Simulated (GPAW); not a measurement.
Consider InAs (zinc-blende (GaAs)1-x(InAs)x, x = 1, F-43m).

```xyz
16
Lattice="0.0000 6.0580 6.0580 6.0580 0.0000 6.0580 6.0580 6.0580 0.0000" Properties=species:S:1:pos:R:3 pbc="T T T"
In    0.0000    0.0000    0.0000
As    1.5145    1.5145    1.5145
In    3.0290    3.0290    0.0000
As    4.5435    4.5435    1.5145
In    3.0290    0.0000    3.0290
As    4.5435    1.5145    4.5435
In    6.0580    3.0290    3.0290
As    7.5725    4.5435    4.5435
In    0.0000    3.0290    3.0290
As    1.5145    4.5435    4.5435
In    3.0290    6.0580    3.0290
As    4.5435    7.5725    4.5435
In    3.0290    3.0290    6.0580
As    4.5435    4.5435    7.5725
In    6.0580    6.0580    6.0580
As    7.5725    7.5725    7.5725
```

Absorber: atom 2, with 4 In at 2.62 Å (tetrahedral). Method: GPAW, LDA, excited-electron core hole (neutral cell), 16-atom cell with 8.6 Å between holes, 4×4×4 k points, dipole transitions, Gaussian full width 2.14 eV up to 4 eV, rising linearly to 3.5 eV at 25 eV.

Q: Where do the maxima of the As K edge fall?

Main maxima up to 27 eV above the zero (height): 3.4 eV (1.55), 12.6 eV (0.86) and 21.6 eV (0.98). A K edge sees empty p states on the absorber. 

The As K spectrum (energy from the lowest empty level; intensity scaled to a mean of 1 over the first 20 eV):

```
E (eV)  intensity
  -2.0       0.02
  -1.0       0.19
   0.0       0.74
   1.0       1.27
   2.0       1.41
   3.0       1.54
   4.0       1.50
   5.0       1.42
   6.0       1.35
   7.0       1.18
   8.0       0.87
   9.0       0.62
  10.0       0.65
  11.0       0.78
  12.0       0.85
  13.0       0.86
  14.0       0.84
  15.0       0.82
  16.0       0.76
  17.0       0.71
  18.0       0.77
  19.0       0.88
  20.0       0.94
  21.0       0.97
  22.0       0.97
  23.0       0.90
  24.0       0.80
  25.0       0.75
  26.0       0.82
  27.0       0.97
  28.0       1.08
```

The script folds with a Gaussian, whereas the core hole's own line is a Lorentzian, so the onset is too steep and the first peak too high. The unit cell's mesh shows no gap over 0.35 eV. That is right for a metallic compound; for a small-gap or correlated insulator it would be the fault of the functional or of the assumed magnetic order, and the hole would be screened too well. Lifetime broadening is put in by hand, and intensities beyond about 20 eV depend on it and on the partial waves.

Run times and hardware (GPAW, LDA, InAs, 16 atoms, cutoff 400 eV), all on 4 MPI ranks of Arm Neoverse V2, shared host:

| run | k-mesh | spectrum's k-mesh | empty bands | core hole | wall time |
| --- | --- | --- | --- | --- | --- |
| SCF | 4×4×4 | – | – | – | 67 s |
| core-level spectrum | 3×3×3 | 4×4×4 | 227 | XCH | 4.9 min |

[Banner, clock and machine lines of the logs are left out without a mark of their own.]

[Logs are printed without paths, hosts, clocks, repeated set-up lines and the standing remarks that a program may print on its own settings, such as how far it seeks lower states.]

[Hosts, paths, dates, database ids (printed as entryN), source tags and the programs' standing remarks are cut or masked in the printed files.]

[Lists of maxima count a maximum above −3 eV only where it reaches 4 % of the highest in the window and stands out from its surroundings by 2 % of it (1.5 % where it reaches 55 %); shoulders and weaker maxima are passed over, and of the rest the first, up to two pre-edge ones and the few strongest are named.]
